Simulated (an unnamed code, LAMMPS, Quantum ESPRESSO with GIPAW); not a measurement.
# Reading the 17O spectrum of a model hydrous aluminosilicate glass

The model is a hydrous aluminosilicate glass of 33 atoms, Si4Al6H4O19, relaxed by DFT. Its 17O parameters were calculated by GIPAW (PBE, shifts against liquid water), field gradients by PAW.

Simulated spectrum: 17O fast MAS, 16.4 T (94.7 MHz), central transition to second order, lines broadened by 12 ppm; rigid lattice, with dipolar and J couplings and satellite transitions left out.

| δ (ppm) | intensity |
| --- | --- |
| 124.7 | 0.00 |
| 116.9 | 0.00 |
| 109.0 | 0.00 |
| 101.2 | 0.00 |
| 93.4 | 0.01 |
| 85.5 | 0.01 |
| 77.7 | 0.02 |
| 69.8 | 0.05 |
| 62.0 | 0.16 |
| 54.2 | 0.43 |
| 46.3 | 0.82 |
| 39.1 | 1.00 |
| 38.5 | 1.00 |
| 30.6 | 0.79 |
| 22.8 | 0.52 |
| 15.0 | 0.37 |
| 7.1 | 0.27 |
| -0.7 | 0.18 |
| -8.5 | 0.13 |
| -16.4 | 0.12 |
| -24.2 | 0.13 |
| -32.1 | 0.13 |
| -39.9 | 0.08 |
| -47.7 | 0.05 |
| -55.6 | 0.04 |
| -63.4 | 0.03 |
| -71.3 | 0.02 |
| -79.1 | 0.02 |
| -86.9 | 0.01 |
| -94.8 | 0.00 |
| -102.6 | 0.00 |
| -110.4 | 0.00 |
| -118.3 | 0.00 |
| -126.1 | 0.00 |
| -134.0 | 0.00 |
| -141.8 | 0.00 |
| -149.0 | 0.00 |

Well-separated maxima, weaker and overlapping ones left out (ppm: height): 39.1: 1.00.

```csv
line,δ_iso (ppm),span on the shift scale (ppm),|C_Q| (MHz),η_Q
1,73.5,41.6,5.72,0.34
2,61.5,51.0,4.37,0.78
3,61.3,55.8,3.61,0.47
4,54.5,23.8,3.46,0.47
5,54.3,44.1,4.20,0.28
6,54.2,55.6,6.63,0.76
7,53.1,56.6,4.87,0.06
8,52.7,27.3,3.82,1.00
9,50.8,63.3,4.67,0.27
10,46.9,58.0,4.48,0.39
11,46.2,50.2,3.13,1.00
12,43.4,45.7,3.25,0.72
13,41.7,41.6,3.03,0.83
14,33.5,64.2,5.25,0.22
15,31.5,57.2,4.13,0.61
16,29.9,69.2,5.22,0.25
17,25.8,57.9,7.66,0.98
18,24.1,44.8,7.94,0.86
19,14.9,55.5,6.97,0.65
```

Q: Sort the O atoms by their surroundings.

In the model: O on 3 (AlSiSi): line 1; O on 3 (AlAlSi): lines 2, 5; O on 3 (AlAlAl): lines 3, 4, 13; bridging Al-OH-Si: lines 6, 17; bridging Al-O-Si: lines 7, 8, 9, 10, 11, 12, 14, 15, 16; Si-OH: line 18; bridging Al-OH-Al: line 19. Some classes lie closer than the error of the calculation, or overlap, so these parameters alone don't settle every line.

```csv
atom,surroundings,mean bond (Å),bridge angle (°),δ_iso (ppm)
O27,O on 3 (AlSiSi),1.828,-,73.5
O31,O on 3 (AlAlSi),1.804,-,61.5
O16,O on 3 (AlAlAl),1.846,-,61.3
O20,O on 3 (AlAlAl),1.846,-,54.5
O25,O on 3 (AlAlSi),1.844,-,54.3
O32,bridging Al-OH-Si,1.814,125,54.2
O18,bridging Al-O-Si,1.637,161,53.1
O19,bridging Al-O-Si,1.687,117,52.7
O22,bridging Al-O-Si,1.663,147,50.8
O21,bridging Al-O-Si,1.680,146,46.9
O26,bridging Al-O-Si,1.672,111,46.2
O24,bridging Al-O-Si,1.678,114,43.4
O33,O on 3 (AlAlAl),1.856,-,41.7
O23,bridging Al-O-Si,1.675,163,33.5
O17,bridging Al-O-Si,1.677,131,31.5
O29,bridging Al-O-Si,1.663,165,29.9
O30,bridging Al-OH-Si,1.783,123,25.8
O15,Si-OH,1.662,-,24.1
O28,bridging Al-OH-Al,1.830,99,14.9
```

The shares of structural units belong to this one small cell, cooled at 20 K/ps, and are not those of a real glass. The protons were placed by hand on the quenched network, so some sit on bridging oxygens, where a real glass might have hydrolysed the bridge. In tests on four oxide crystals this set-up gave field gradients 4 to 9 % above those of a second PAW code at oxygen, and 6 % below at Al in corundum. The k mesh (2×2×2, shifted) is coarse and was not converged for this cell. The reference line of 17O has a scatter of 5.0 ppm.

Measured cost of this study's runs, whether or not they are used above (PBE, Al6Si4H4O19, 33 atoms, k-mesh 2×2×2), on shared hosts:

| program | run | cutoff | hardware | wall time |
| --- | --- | --- | --- | --- |
| unnamed code | SCF and fields at the nuclei | 420 eV | 4 threads of Arm Neoverse V1 | 11 s |

Each time is that of one step. Some steps read the files of earlier runs, which need not all be listed here.

[Logs are printed without paths, hosts, clocks, repeated set-up lines and the standing remarks that a program may print on its own settings, such as how far it seeks lower states.]

[Hosts, paths, dates, database ids (printed as entryN), source tags and the programs' standing remarks are cut or masked in the printed files.]

[Where a shifted k mesh is named, it is that of the shielding runs; field gradients and relaxations by the unnamed code can have run on the unshifted mesh.]

[This study's Quantum ESPRESSO runs used a patched development version (8.0dev).]
